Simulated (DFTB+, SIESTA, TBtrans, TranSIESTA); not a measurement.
**Transport through ethenedithiolate between two C chains (relaxed at zero bias, lead layers held)**

Which level of theory is enough for the transmission of ethenedithiolate between two C chains (relaxed at zero bias, lead layers held)? The current runs along the third cell vector; the first and last atoms are layers of the leads.

Method: PBE, numerical atomic orbitals (DZP), PseudoDojo norm-conserving files converted to PSML; other levels are named step by step, in the first sound run; inputs show where later runs differ, in SIESTA 5.4.2, TranSIESTA 5.4.2, TBtrans 5.4.2, DFTB+ 25.1 with libNEGF and DFTB+ 25.1.

### 1. The starting structure

The cell holds 22 atoms: 18 C, 2 S and 2 H. Cell: a = 9.471 Å, b = 9.000 Å, c = 25.997 Å, α = 90.0°, β = 90.0°, γ = 90.0°. Regions: left electrode layer, 6 atoms (6 C); scattering region, 10 atoms (6 C, 2 S and 2 H); right electrode layer, 6 atoms (6 C). Vacuum lies along a and b. The structure's axis is c.

### 2. Relaxation with the leads held

Contact distances set the coupling to the leads, so they are relaxed before any transport step; the lead layers are held so that they stay copies of the electrode cell.

RELAX.fdf reads:

```
SystemLabel RELAX
NumberOfAtoms 22
NumberOfSpecies 3
%block ChemicalSpeciesLabel
  1 6 C
  2 16 S
  3 1 H
%endblock ChemicalSpeciesLabel
LatticeConstant 1.0 Ang
%block LatticeVectors
  9.470796 0.000000 0.000000
  0.000000 9.000000 0.000000
  0.000000 0.000000 25.997007
%endblock LatticeVectors
AtomicCoordinatesFormat Ang
%block AtomicCoordinatesAndAtomicSpecies
  4.735398 4.500000 0.640000 1
  4.735398 4.500000 1.920000 1
  4.735398 4.500000 3.200000 1
  4.735398 4.500000 4.480000 1
  4.735398 4.500000 5.760000 1
  4.735398 4.500000 7.040000 1
  4.735398 4.500000 8.320000 1
  4.735398 4.500000 9.600000 1
  3.768763 4.500003 11.058807 2
  6.220796 4.500003 12.580781 3
  4.111603 4.500003 12.755420 1
  5.359194 4.500002 13.241587 1
  3.250001 4.500003 13.416226 3
  5.702034 4.500003 14.938201 2
  4.735398 4.500000 16.397007 1
  4.735398 4.500000 17.677007 1
  4.735398 4.500000 18.957007 1
  4.735398 4.500000 20.237007 1
  4.735398 4.500000 21.517007 1
  4.735398 4.500000 22.797007 1
  4.735398 4.500000 24.077007 1
  4.735398 4.500000 25.357007 1
%endblock AtomicCoordinatesAndAtomicSpecies
XC.Functional GGA
XC.Authors PBE
PAO.BasisSize DZP
PAO.EnergyShift 0.01 Ry
PAO.SplitNorm 0.15
Mesh.Cutoff 250 Ry
ElectronicTemperature 800 K
Spin non-polarized
MaxSCFIterations 100
SCF.MustConverge false
SCF.DM.Tolerance 0.0002
SCF.H.Tolerance 0.002 eV
SCF.Mixer.Method Pulay
SCF.Mixer.Weight 0.1
SCF.Mixer.History 10
WriteMullikenPop 1
%block kgrid.MonkhorstPack
  1 0 0 0.0
  0 1 0 0.0
  0 0 4 0.0
%endblock kgrid.MonkhorstPack
MD.TypeOfRun Broyden
MD.Steps 40
MD.MaxForceTol 0.05 eV/Ang
MD.MaxDispl 0.15 Ang
Geometry.Must.Converge false
WriteForces true
WriteMDXmol true
%block Geometry.Constraints
  atom [1 -- 6]
  atom [17 -- 22]
%endblock Geometry.Constraints
```

The run is started by

```
OMP_NUM_THREADS=1 mpirun -n 2 siesta RELAX.fdf > relax.out
```

Output:

```text
[set-up: chosen lines alone; mixer, timer, moment and ruler lines and repeats of a warning are left out throughout]
                           *  WELCOME TO SIESTA  *
reinit: Reading from file RELAX.fdf
reinit: System Label: RELAX
%block PAO.Basis                 # Define Basis set
# WARNING: This information might be incomplete!
C                     2                    # Species label, number of l-shells
 n=2   0   2                         # n, l, Nzeta
   4.484      3.048
   1.000      1.000
 n=2   1   2 P   1                   # n, l, Nzeta, Polarization, NzetaPol
   5.436      3.692
   1.000      1.000
S                     2                    # Species label, number of l-shells
 n=3   0   2                         # n, l, Nzeta
   4.449      3.085
   1.000      1.000
 n=3   1   2 P   1                   # n, l, Nzeta, Polarization, NzetaPol
   5.501      3.851
   1.000      1.000
H                     1                    # Species label, number of l-shells
 n=1   0   2 P   1                   # n, l, Nzeta, Polarization, NzetaPol
   5.233      3.529
   1.000      1.000
%endblock PAO.Basis
siesta: System type = chain
initatomlists: Number of atoms, orbitals, and projectors:     22   270   190
redata: Spin configuration                          = none
redata: Mesh Cutoff                                 =   250.0000 Ry
redata: Max. number of SCF Iter                     =      100
Total number of electrons:    86.000000
siesta: k-grid: Number of k-points = 3
  [ 1 -- 6 ]
  [ 17 -- 22 ]
                        Begin Broyden opt. move =      0
Attempting to read DM from file... Failed...
InitMesh: MESH = 96 x 90 x 250 = 2160000
InitMesh: Mesh cutoff (required, used) =   250.000   255.585 Ry
[...]
iscf     Eharris(eV)        E_KS(eV)     FreeEng(eV)     dDmax    Ef(eV) dHmax(eV)
   scf:    1    -3512.459989    -3532.001521    -3532.094244  1.933082 -5.595643 14.177034
   scf:    2    -3551.290604    -3548.815935    -3548.843910  0.346563 -5.398345  5.806187
   scf:    3    -3551.349385    -3550.266788    -3550.292196  0.022535 -5.242877  3.639078
   scf:    4    -3552.241137    -3551.473226    -3551.494152  0.050081 -4.878445  1.943438
   scf:    5    -3551.830145    -3551.756938    -3551.780525  0.053592 -4.475341  1.167516
   scf:    6    -3551.842423    -3551.831718    -3551.860743  0.021541 -4.412190  0.422012
   scf:    7    -3551.855246    -3551.849349    -3551.879362  0.006068 -4.372922  0.073494
   scf:    8    -3551.849876    -3551.850184    -3551.880611  0.002537 -4.375062  0.073228
   scf:    9    -3551.849864    -3551.850470    -3551.881020  0.001490 -4.368864  0.060360
   scf:   10    -3551.850400    -3551.850558    -3551.881475  0.002480 -4.375174  0.006789
   scf:   11    -3551.850384    -3551.850473    -3551.881501  0.000769 -4.377205  0.003716
   scf:   12    -3551.850402    -3551.850438    -3551.881505  0.000102 -4.377181  0.004320
[... 110 or more further cycles, with the geometry moves between them ...]
   scf:    1    -3553.488174    -3553.449788    -3553.483891  0.004484 -4.458932  0.096905
   scf:    2    -3553.306603    -3553.403310    -3553.440061  0.007086 -4.462444  0.813358
   scf:    3    -3553.456960    -3553.450238    -3553.484674  0.006266 -4.459514  0.010274
   scf:    4    -3553.450064    -3553.450161    -3553.484720  0.000223 -4.459822  0.003397
   scf:    5    -3553.450072    -3553.450118    -3553.484726  0.000091 -4.459911  0.001863
SCF Convergence by DM+H criterion
max |DM_out - DM_in|         :     0.0000913133
max |H_out - H_in|      (eV) :     0.0018630882
SCF cycle converged after 5 iterations
[...]
siesta: E_KS(eV) =            -3553.4501
[...]
Max    0.080573    constrained
[...]
Begin Broyden opt. move =     17
[...]
InitMesh: MESH = 96 x 90 x 250 = 2160000
InitMesh: Mesh cutoff (required, used) =   250.000   255.585 Ry
[...]
iscf     Eharris(eV)        E_KS(eV)     FreeEng(eV)     dDmax    Ef(eV) dHmax(eV)
   scf:    1    -3553.528639    -3553.456903    -3553.487970  0.009138 -4.456663  0.186532
   scf:    2    -3552.927497    -3553.286533    -3553.323131  0.014514 -4.463557  1.569245
   scf:    3    -3553.480442    -3553.459129    -3553.490864  0.012895 -4.457844  0.025275
   scf:    4    -3553.458838    -3553.459029    -3553.491058  0.000537 -4.458464  0.006790
   scf:    5    -3553.458942    -3553.458987    -3553.491074  0.000122 -4.458500  0.004271
   scf:    6    -3553.458912    -3553.458951    -3553.491084  0.000133 -4.458417  0.003075
   scf:    7    -3553.458971    -3553.458961    -3553.491085  0.000048 -4.458336  0.000694
SCF Convergence by DM+H criterion
max |DM_out - DM_in|         :     0.0000479769
max |H_out - H_in|      (eV) :     0.0006944750
SCF cycle converged after 7 iterations
[...]
siesta: E_KS(eV) =            -3553.4590
[...]
Max    0.048569    constrained
[...]
outcoor: Relaxed atomic coordinates (Ang):
[...]
siesta: Final energy (eV):
siesta:  Band Struct. =   -1088.240449
siesta:       Kinetic =    2199.869676
siesta:       Hartree =    4508.563609
siesta:         Edftu =       0.000000
siesta:       Eso     =       0.000000
siesta:    Ext. field =       0.000000
siesta:         Exch. =   -1114.921902
siesta:         Corr. =    -102.254967
siesta:     Bulk bias =       0.000000
siesta:   Exch.-corr. =   -1217.176869
siesta:  Ion-electron =  -11000.629215
siesta:       Ion-ion =    1955.913839
siesta:       Ekinion =       0.000000
siesta: D3 dispersion =       0.000000
siesta:         Total =   -3553.458961
siesta:         Fermi =      -4.458336
siesta: Atomic forces (eV/Ang):
siesta:      1   -0.000654    0.000000    2.023855
siesta:      2    0.000075    0.000000   -2.104481
siesta:      3   -0.003232    0.000000    2.281408
siesta:      4    0.033984   -0.000000   -2.608652
siesta:      5    0.024620    0.000000    3.158848
siesta:      6   -0.024345    0.000000    1.327521
siesta:      7   -0.016540   -0.000000   -0.024914
siesta:      8   -0.048569   -0.000000    0.013816
siesta:      9   -0.027358   -0.000000    0.011862
siesta:     10    0.023659    0.000001    0.010302
siesta:     11   -0.009183    0.000001    0.005076
siesta:     12    0.007640   -0.000002   -0.004206
siesta:     13   -0.022018   -0.000000   -0.011413
siesta:     14    0.028237    0.000000   -0.012631
siesta:     15    0.046473    0.000000   -0.000706
siesta:     16    0.017980   -0.000000    0.009121
siesta:     17    0.024077    0.000000   -1.325538
siesta:     18   -0.024661    0.000000   -3.156500
siesta:     19   -0.033978   -0.000000    2.607269
siesta:     20    0.003234    0.000000   -2.280538
siesta:     21   -0.000075    0.000000    2.104130
siesta:     22    0.000654    0.000000   -2.023614
siesta: ----------------------------------------
siesta:    Tot    0.000015   -0.000000    0.000014
[...]
WARNING: BASIS_ENTHALPY and BASIS_HARRIS_ENTHALPY files are deprecated. They will be removed in future releases.
[...]
Mulliken Atomic Populations:
Atom #   charge [q] valence [e]  Species
     1    -0.002855    4.002855  C
     2    -0.004396    4.004396  C
     3    -0.006575    4.006575  C
     4    -0.010889    4.010889  C
     5    -0.022840    4.022840  C
     6    -0.023953    4.023953  C
     7    -0.011497    4.011497  C
     8    -0.071324    4.071324  C
     9     0.163826    5.836174  S
    10    -0.196545    1.196545  H
    11     0.187050    3.812950  C
    12     0.187044    3.812956  C
    13    -0.196528    1.196528  H
    14     0.163860    5.836140  S
    15    -0.071371    4.071371  C
    16    -0.011484    4.011484  C
    17    -0.023957    4.023957  C
    18    -0.022844    4.022844  C
    19    -0.010893    4.010893  C
    20    -0.006574    4.006574  C
    21    -0.004400    4.004400  C
    22    -0.002854    4.002854  C
--------------------
 Total    -0.000000
[...]
Job completed
Job completed
```

Wall time 2.5 min (2 MPI ranks of Intel Xeon 6975P-C (Granite Rapids), shared host); peak memory 0.7 GiB.

Step by step:

| step | energy less that of the first step (eV) |
| --- | --- |
| 1 | 0.0000 |
| 2 | -0.9272 |
| 3 | -1.0703 |
| 4 | -1.3199 |
| 5 | -1.3848 |
| 6 | -1.4436 |
| 7 | -1.4872 |
| 8 | -1.5575 |
| 9 | -1.5703 |
| 10 | -1.5726 |
| 11 | -1.5791 |
| 12 | -1.5818 |
| 13 | -1.5840 |
| 14 | -1.5863 |
| 15 | -1.5881 |
| 16 | -1.5936 |
| 17 | -1.5997 |

The atoms that moved most (Å):

```
atom      dx     dy      dz  length
 S14   0.269  0.000   0.053   0.274
  S9  -0.269  0.000  -0.053   0.274
 C15   0.194  0.000  -0.078   0.209
  C8  -0.194  0.000   0.078   0.209
 H10   0.055  0.000   0.118   0.131
 H13  -0.055  0.000  -0.118   0.131
  C7  -0.108  0.000   0.071   0.129
 C16   0.108  0.000  -0.071   0.129
```

Final coordinates:

```xyz
22
Lattice="9.4708 0.0000 0.0000 0.0000 9.0000 0.0000 0.0000 0.0000 25.9970" Properties=species:S:1:pos:R:3
C     4.7354    4.5000    0.6400
C     4.7354    4.5000    1.9200
C     4.7354    4.5000    3.2000
C     4.7354    4.5000    4.4800
C     4.7354    4.5000    5.7600
C     4.7354    4.5000    7.0400
C     4.6277    4.5000    8.3908
C     4.5418    4.5000    9.6781
S     3.5002    4.5000   11.0056
H     6.2757    4.5000   12.6992
C     4.1259    4.5000   12.6869
C     5.3449    4.5000   13.3101
H     3.1950    4.5000   13.2979
S     5.9706    4.5000   14.9914
C     4.9290    4.5000   16.3188
C     4.8431    4.5000   17.6063
C     4.7354    4.5000   18.9570
C     4.7354    4.5000   20.2370
C     4.7354    4.5000   21.5170
C     4.7354    4.5000   22.7970
C     4.7354    4.5000   24.0770
C     4.7354    4.5000   25.3570
```

Numbers from this step:

| Property | Result |
| --- | --- |
| free energy | -3553.4911 eV |
| Fermi energy | -4.458 eV |
| orbitals | 270 |
| largest force component on a free atom | 0.04857 eV/Å |
| geometry steps | 18 |

The path lists 17 of the run's 18 geometries; the energy of the last one is missing from the table. From the first geometry to the last the energy changes by -1.61 eV.

### 3. One principal layer of the lead

This step: PBE, numerical atomic orbitals (DZP), PseudoDojo norm-conserving files converted to PSML; periodic bulk run (SIESTA 5.4.2).

System of this step: principal layer of the lead. The cell holds 6 atoms: 6 C. Its edges and angles: a = 9.471 Å, b = 9.000 Å, c = 7.680 Å, α = 90.0°, β = 90.0°, γ = 90.0°. Vacuum lies along a and b. The structure's axis is c.

First the electrode alone: a periodic run of one principal layer, saved for the self-energies. Its Fermi level is the reference for all that follows.

ELEC.fdf reads:

```
SystemLabel ELEC
NumberOfAtoms 6
NumberOfSpecies 3
%block ChemicalSpeciesLabel
  1 6 C
  2 16 S
  3 1 H
%endblock ChemicalSpeciesLabel
LatticeConstant 1.0 Ang
%block LatticeVectors
  9.470796 0.000000 0.000000
  0.000000 9.000000 0.000000
  0.000000 0.000000 7.680000
%endblock LatticeVectors
AtomicCoordinatesFormat Ang
%block AtomicCoordinatesAndAtomicSpecies
  4.735398 4.500000 0.640000 1
  4.735398 4.500000 1.920000 1
  4.735398 4.500000 3.200000 1
  4.735398 4.500000 4.480000 1
  4.735398 4.500000 5.760000 1
  4.735398 4.500000 7.040000 1
%endblock AtomicCoordinatesAndAtomicSpecies
XC.Functional GGA
XC.Authors PBE
PAO.BasisSize DZP
PAO.EnergyShift 0.01 Ry
PAO.SplitNorm 0.15
Mesh.Cutoff 250 Ry
ElectronicTemperature 300 K
Spin non-polarized
MaxSCFIterations 200
SCF.MustConverge true
SCF.DM.Tolerance 0.0001
SCF.H.Tolerance 0.001 eV
SCF.Mixer.Method Pulay
SCF.Mixer.Weight 0.1
SCF.Mixer.History 10
WriteMullikenPop 1
%block kgrid.MonkhorstPack
  1 0 0 0.0
  0 1 0 0.0
  0 0 40 0.0
%endblock kgrid.MonkhorstPack
Diag.ParallelOverK true
TS.HS.Save true
TS.DE.Save true
```

The run is started by

```
OMP_NUM_THREADS=1 mpirun -n 2 siesta ELEC.fdf > dzp.lead.out
```

Output:

```text
[set-up: chosen lines alone; mixer, timer, moment and ruler lines and repeats of a warning are left out throughout]
                           *  WELCOME TO SIESTA  *
reinit: Reading from file ELEC.fdf
reinit: System Label: ELEC
%block PAO.Basis                 # Define Basis set
# WARNING: This information might be incomplete!
C                     2                    # Species label, number of l-shells
 n=2   0   2                         # n, l, Nzeta
   4.484      3.048
   1.000      1.000
 n=2   1   2 P   1                   # n, l, Nzeta, Polarization, NzetaPol
   5.436      3.692
   1.000      1.000
S                     2                    # Species label, number of l-shells
 n=3   0   2                         # n, l, Nzeta
   4.449      3.085
   1.000      1.000
 n=3   1   2 P   1                   # n, l, Nzeta, Polarization, NzetaPol
   5.501      3.851
   1.000      1.000
H                     1                    # Species label, number of l-shells
 n=1   0   2 P   1                   # n, l, Nzeta, Polarization, NzetaPol
   5.233      3.529
   1.000      1.000
%endblock PAO.Basis
siesta: System type = chain
initatomlists: Number of atoms, orbitals, and projectors:      6    78    48
redata: Spin configuration                          = none
redata: Mesh Cutoff                                 =   250.0000 Ry
redata: Max. number of SCF Iter                     =      200
Total number of electrons:    24.000000
siesta: k-grid: Number of k-points = 21
Attempting to read DM from file... Failed...
InitMesh: MESH = 96 x 90 x 80 = 691200
InitMesh: Mesh cutoff (required, used) =   250.000   276.377 Ry
[...]
iscf     Eharris(eV)        E_KS(eV)     FreeEng(eV)     dDmax    Ef(eV) dHmax(eV)
   scf:    1     -981.217851     -973.692747     -973.696432  1.930707 -6.344991  3.805118
   scf:    2     -973.997870     -973.847364     -973.851049  0.010753 -6.104260  3.234109
   scf:    3     -974.534843     -974.262667     -974.266348  0.067563 -4.777299  0.081855
   scf:    4     -974.115655     -974.200310     -974.203992  0.031411 -5.427695  1.279833
   scf:    5     -974.304571     -974.263094     -974.266774  0.028405 -4.853237  0.020169
   scf:    6     -974.263106     -974.263100     -974.266781  0.000116 -4.849819  0.013779
mix: Pulay -- inversion failed, > SVD [rank/size] 2 / 5
   scf:    7     -974.263111     -974.263107     -974.266788  0.000323 -4.843502  0.000204
   scf:    8     -974.263107     -974.263107     -974.266788  0.000006 -4.843555  0.000136
SCF Convergence by DM+H criterion
max |DM_out - DM_in|         :     0.0000056178
max |H_out - H_in|      (eV) :     0.0001360988
SCF cycle converged after 8 iterations
[...]
siesta: E_KS(eV) =             -974.2631
[...]
Max    0.004652    constrained
[...]
siesta: Final energy (eV):
siesta:  Band Struct. =    -314.804238
siesta:       Kinetic =     656.708002
siesta:       Hartree =    1306.964268
siesta:         Edftu =       0.000000
siesta:       Eso     =       0.000000
siesta:    Ext. field =       0.000000
siesta:         Exch. =    -314.771264
siesta:         Corr. =     -28.551800
siesta:     Bulk bias =       0.000000
siesta:   Exch.-corr. =    -343.323064
siesta:  Ion-electron =   -3211.881553
siesta:       Ion-ion =     617.269240
siesta:       Ekinion =       0.000000
siesta: D3 dispersion =       0.000000
siesta:         Total =    -974.263107
siesta:         Fermi =      -4.843555
[...]
WARNING: BASIS_ENTHALPY and BASIS_HARRIS_ENTHALPY files are deprecated. They will be removed in future releases.
[...]
Mulliken Atomic Populations:
Atom #   charge [q] valence [e]  Species
     1     0.000029    3.999971  C
     2    -0.000057    4.000057  C
     3     0.000029    3.999971  C
     4     0.000029    3.999971  C
     5    -0.000057    4.000057  C
     6     0.000029    3.999971  C
--------------------
 Total     0.000000
[...]
Job completed
Job completed
```

It took 4.4 s on 2 MPI ranks; peak memory 0.43 GiB.

This step gave:

* free energy: -974.2668 eV
* Fermi energy: -4.844 eV
* orbitals: 78
* largest coupling past the next principal layer: 0 eV

SIESTA lists orbital radii in bohr. The longest on the lead's atoms, 5.44 bohr, is 2.88 Å, so two such orbitals overlap up to 5.75 Å; the nearest atoms of layers two apart are 8.96 Å apart. The projectors of the pseudopotentials let the Hamiltonian reach a little farther than the overlap.

A principal layer may touch only the next one. The stored Hamiltonian has no element past the next layer.

(Continued in part 2 of 6.)

[Logs are printed without paths, hosts, clocks, repeated set-up lines and the standing remarks that a program may print on its own settings, such as how far it seeks lower states.]

[Hosts, paths, dates, database ids (printed as entryN), source tags and the programs' standing remarks are cut or masked in the printed files.]

[The hand estimate by Mott's formula is printed only where it lies within 25 % of the full integral.]
